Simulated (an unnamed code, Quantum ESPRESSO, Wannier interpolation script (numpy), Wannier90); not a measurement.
# 1 ML V on Ru(0001), fcc site, 1 substrate layers: intrinsic Hall effects, part 2 of 3

Wanted: a Wannier model of 1 ML V on Ru(0001), fcc site, 1 substrate layers with spin–orbit coupling, checked against the run, and its Hall response.

Quantum ESPRESSO and Wannier90; PBE, plane waves, spinors with spin–orbit coupling; Wannier interpolation.

So far. Step 2 (The state with spin–orbit coupling): The run ends ferromagnetic; some typed moments changed sign, turned or fell under 0.15 μB.

### Step 7. Check of the interpolation

Level of this step: PBE plane-wave DFT on spinors with spin-orbit coupling, PseudoDojo norm-conserving fully relativistic potentials; Wannier interpolation (Wannier90).

Before any sum the model is held against the path.

Input file w.win:

```
(the same file with)
geninterp = true
```

The run is started by

```
> OMP_NUM_THREADS=1 postw90.x w > geninterp.out
```

What it wrote:

```text
[excerpt: banners, tables of k-points and intermediate centres left out]
                                    SYSTEM
                                    ------
                              Lattice Vectors (Ang)
                    a_1     2.705800   0.000000   0.000000
                    a_2    -1.352900   2.343292   0.000000
                    a_3     0.000000   0.000000  16.193458
                   Unit Cell Volume:     102.67429  (Ang^3)
                        Reciprocal-Space Vectors (Ang^-1)
                    b_1     2.322117   1.340675  -0.000000
                    b_2     0.000000   2.681350   0.000000
                    b_3     0.000000  -0.000000   0.388008
 *----------------------------------------------------------------------------*
 |   Site       Fractional Coordinate          Cartesian Coordinate (Ang)     |
 +----------------------------------------------------------------------------+
 | ru   1   0.00000   0.00000   0.43227   |    0.00000   0.00000   6.99999    |
 | v    1   0.66667   0.33333   0.56773   |    1.35290   0.78110   9.19346    |
 *----------------------------------------------------------------------------*
 *-------------------------------- POSTW90 -----------------------------------*
 |  Number of Wannier Functions               :                36             |
 |  Number of electrons per state             :                 1             |
 |  Scissor shift applied to conduction bands :             0.000             |
 |  Number of valence bands                   :       not defined             |
 |  Fermi energy (eV)                         :             0.000             |
 |  Output verbosity (1=low, 5=high)          :                 1             |
 |  Timing Level (1=low, 5=high)              :                 1             |
[... cut ...]
 *----------------------------------------------------------------------------*
 *----------------------------------------------------------------------------*
 *------------------------Generic Band Interpolation--------------------------*
 |  Compute Properties at given k-points      :                 T             |
 |  Calculate band gradients                  :                 F             |
 |  Write data into a single file             :                 T             |
 *----------------------------------------------------------------------------*
 *---------------------------------- K-MESH ----------------------------------*
 +----------------------------------------------------------------------------+
 |                    Distance to Nearest-Neighbour Shells                    |
 |                    ------------------------------------                    |
 |          Shell             Distance (Ang^-1)          Multiplicity         |
 |          -----             -----------------          ------------         |
 +----------------------------------------------------------------------------+
 | The b-vectors are chosen automatically                                     |
 | The following shells are used:                       1,  2                 |
 +----------------------------------------------------------------------------+
 |                        Shell   # Nearest-Neighbours                        |
 |                        -----   --------------------                        |
 |                          1               2                                 |
 |                          2               6                                 |
 +----------------------------------------------------------------------------+
 | Completeness relation is fully satisfied [Eq. (B1), PRB 56, 12847 (1997)]  |
 +----------------------------------------------------------------------------+
 |                  b_k Vectors (Ang^-1) and Weights (Ang^2)                  |
 |                  ----------------------------------------                  |
 |            No.         b_k(x)      b_k(y)      b_k(z)        w_b           |
 |            ---        --------------------------------     --------        |
 +----------------------------------------------------------------------------+
 |                           b_k Directions (Ang^-1)                          |
 |                           -----------------------                          |
 |            No.           x           y           z                         |
 |            ---        --------------------------------                     |
 +----------------------------------------------------------------------------+
 Reading restart information from file w.chk :
 written on   at 21:53:54 ... done
 *---------------------------------------------------------------------------*
 |                      Generic Band Interpolation routines                  |
 *---------------------------------------------------------------------------*
 |                                All done.                                  |
 *---------------------------------------------------------------------------*
 *===========================================================================*
 *===========================================================================*
 All done: postw90 exiting
```

Wannier model against the run's bands. Electronic bands along the path, in eV, zero at the Fermi level; # counts the bands kept:

```csv
point,#10,#11,#12,#13,#14,#15,#16,#17
Γ,-1.29,-0.95,-0.35,-0.34,0.00,0.24,0.33,0.70
halfway,-0.84,-0.78,-0.25,-0.10,0.07,0.12,0.21,0.24
M,-0.39,-0.05,0.61,0.74,1.41,1.50,2.21,2.32
halfway,-0.62,-0.40,-0.29,-0.03,0.56,1.04,1.55,1.56
K,-1.70,-0.86,-0.81,0.26,0.27,0.72,1.24,1.41
halfway,-0.92,-0.80,-0.35,-0.30,0.16,0.25,0.82,0.87
Γ,-1.29,-0.95,-0.35,-0.34,0.00,0.24,0.33,0.70
```

The same for DFT:

```csv
point,#10,#11,#12,#13,#14,#15,#16,#17
Γ,-1.29,-0.95,-0.35,-0.34,0.00,0.24,0.33,0.70
M,-0.39,-0.05,0.61,0.74,1.41,1.50,2.21,2.32
K,-1.70,-0.86,-0.81,0.26,0.27,0.72,1.24,1.41
Γ,-1.29,-0.95,-0.35,-0.34,0.00,0.24,0.33,0.70
```

Read from the output:

```
miss along the path near the Fermi energy, r.m.s.  : 0.007 eV
miss along the path near the Fermi energy, largest : 0.0429 eV
```

### Step 8. Hall conductivity by postw90

postw90 sums the same curvature point by point at zero temperature, here on a coarse mesh as a check of size and sign.

Input file w.win:

```
(the same file with)
berry = true
berry_task = ahc
berry_kmesh = 54 54 1
berry_curv_adpt_kmesh = 3
berry_curv_adpt_kmesh_thresh = 50
fermi_energy_min = 1.0422
fermi_energy_max = 3.0422
fermi_energy_step = 0.1
```

The run is started by

```
> OMP_NUM_THREADS=1 mpirun -n 2 postw90.x w > ahc.out
```

What it wrote:

```text
[excerpt: banners, tables of k-points and intermediate centres left out]
                                    SYSTEM
                                    ------
                              Lattice Vectors (Ang)
                    a_1     2.705800   0.000000   0.000000
                    a_2    -1.352900   2.343292   0.000000
                    a_3     0.000000   0.000000  16.193458
                   Unit Cell Volume:     102.67429  (Ang^3)
                        Reciprocal-Space Vectors (Ang^-1)
                    b_1     2.322117   1.340675  -0.000000
                    b_2     0.000000   2.681350   0.000000
                    b_3     0.000000  -0.000000   0.388008
 *----------------------------------------------------------------------------*
 |   Site       Fractional Coordinate          Cartesian Coordinate (Ang)     |
 +----------------------------------------------------------------------------+
 | ru   1   0.00000   0.00000   0.43227   |    0.00000   0.00000   6.99999    |
 | v    1   0.66667   0.33333   0.56773   |    1.35290   0.78110   9.19346    |
 *----------------------------------------------------------------------------*
 *-------------------------------- POSTW90 -----------------------------------*
 |  Number of Wannier Functions               :                36             |
 |  Number of electrons per state             :                 1             |
 |  Scissor shift applied to conduction bands :             0.000             |
 |  Number of valence bands                   :       not defined             |
 |  Fermi energy     :      21 steps from    1.042 to    3.042 eV             |
 |  Output verbosity (1=low, 5=high)          :                 1             |
 |  Timing Level (1=low, 5=high)              :                 1             |
[... cut ...]
 ==========    -0.5344     0.6673    28.1235
 Fermi energy (ev):    2.0422
  Points triggering refinement:   59( 2.02%)
 AHC (S/cm)       x          y          z
 ==========    -0.5176    -0.0450    46.9545
 Fermi energy (ev):    2.1422
  Points triggering refinement:   33( 1.13%)
 AHC (S/cm)       x          y          z
 ==========     0.0887    -0.4056    12.2578
 Fermi energy (ev):    2.2422
  Points triggering refinement:   24( 0.82%)
 AHC (S/cm)       x          y          z
 ==========     1.2169    -1.3301  -624.8649
 Fermi energy (ev):    2.3422
  Points triggering refinement:   27( 0.93%)
 AHC (S/cm)       x          y          z
 ==========     2.6136     0.2332   -56.9760
 Fermi energy (ev):    2.4422
  Points triggering refinement:    0( 0.00%)
 AHC (S/cm)       x          y          z
 ==========     1.0440     0.5194   -67.6279
 Fermi energy (ev):    2.5422
  Points triggering refinement:    9( 0.31%)
 AHC (S/cm)       x          y          z
 ==========     0.4706     0.3258  -152.5071
 Fermi energy (ev):    2.6422
  Points triggering refinement:    3( 0.10%)
 AHC (S/cm)       x          y          z
 ==========     0.0581    -0.6328  -120.8223
 Fermi energy (ev):    2.7422
  Points triggering refinement:    1( 0.03%)
 AHC (S/cm)       x          y          z
 ==========     0.3161     0.6604    24.5912
 Fermi energy (ev):    2.8422
  Points triggering refinement:   16( 0.55%)
 AHC (S/cm)       x          y          z
 ==========     0.2495    -1.0716  -253.5498
 Fermi energy (ev):    2.9422
  Points triggering refinement:   44( 1.51%)
 AHC (S/cm)       x          y          z
 ==========     1.0579    -0.9648  -165.5469
 Fermi energy (ev):    3.0422
  Points triggering refinement:   56( 1.92%)
 AHC (S/cm)       x          y          z
 ==========    -0.6163     0.2532   -76.8195
 *===========================================================================*
 *===========================================================================*
 All done: postw90 exiting
```

T = 0 K, mesh [54, 54, 1]. The anomalous Hall conductivity, xy by shift of the Fermi energy, zero at the Fermi energy typed for the model:

```csv
shift of the Fermi energy (eV),"anomalous Hall conductivity, xy (e²/h)"
-1.000,-0.566
-0.900,-0.415
-0.800,-0.099
-0.700,-0.318
-0.600,-0.251
-0.500,-0.046
-0.400,2.71
-0.300,0.778
-0.200,0.862
-0.100,0.117
0.000,0.196
0.100,0.051
0.200,-2.61
0.300,-0.238
0.400,-0.283
0.500,-0.637
0.600,-0.505
0.700,0.103
0.800,-1.06
0.900,-0.692
1.000,-0.321
```

The scan is centred on the Fermi energy typed for the model. At zero temperature and on this coarse mesh it is a rough check: at zero shift it gives 0.196 against 0.034 from the script's dense sum, whose Fermi energy is moved by +41 meV.

[end of part 2 of 3]

[Logs and program files are shortened in this print: banners, set-up blocks, solver, clock and traceback lines can be left out without a mark of their own.]

[Logs are printed without paths, hosts, clocks, repeated set-up lines and the standing remarks that a program may print on its own settings, such as how far it seeks lower states.]

[Hosts, paths, dates, database ids (printed as entryN), source tags and the programs' standing remarks are cut or masked in the printed files.]

[Where a cell is said to come from a database of computed structures, the database is the Materials Project.]

[Lattice constants of own cells that a recipe calls measured were typed without a cited source.]

[This study's Quantum ESPRESSO runs used version 7.5.]
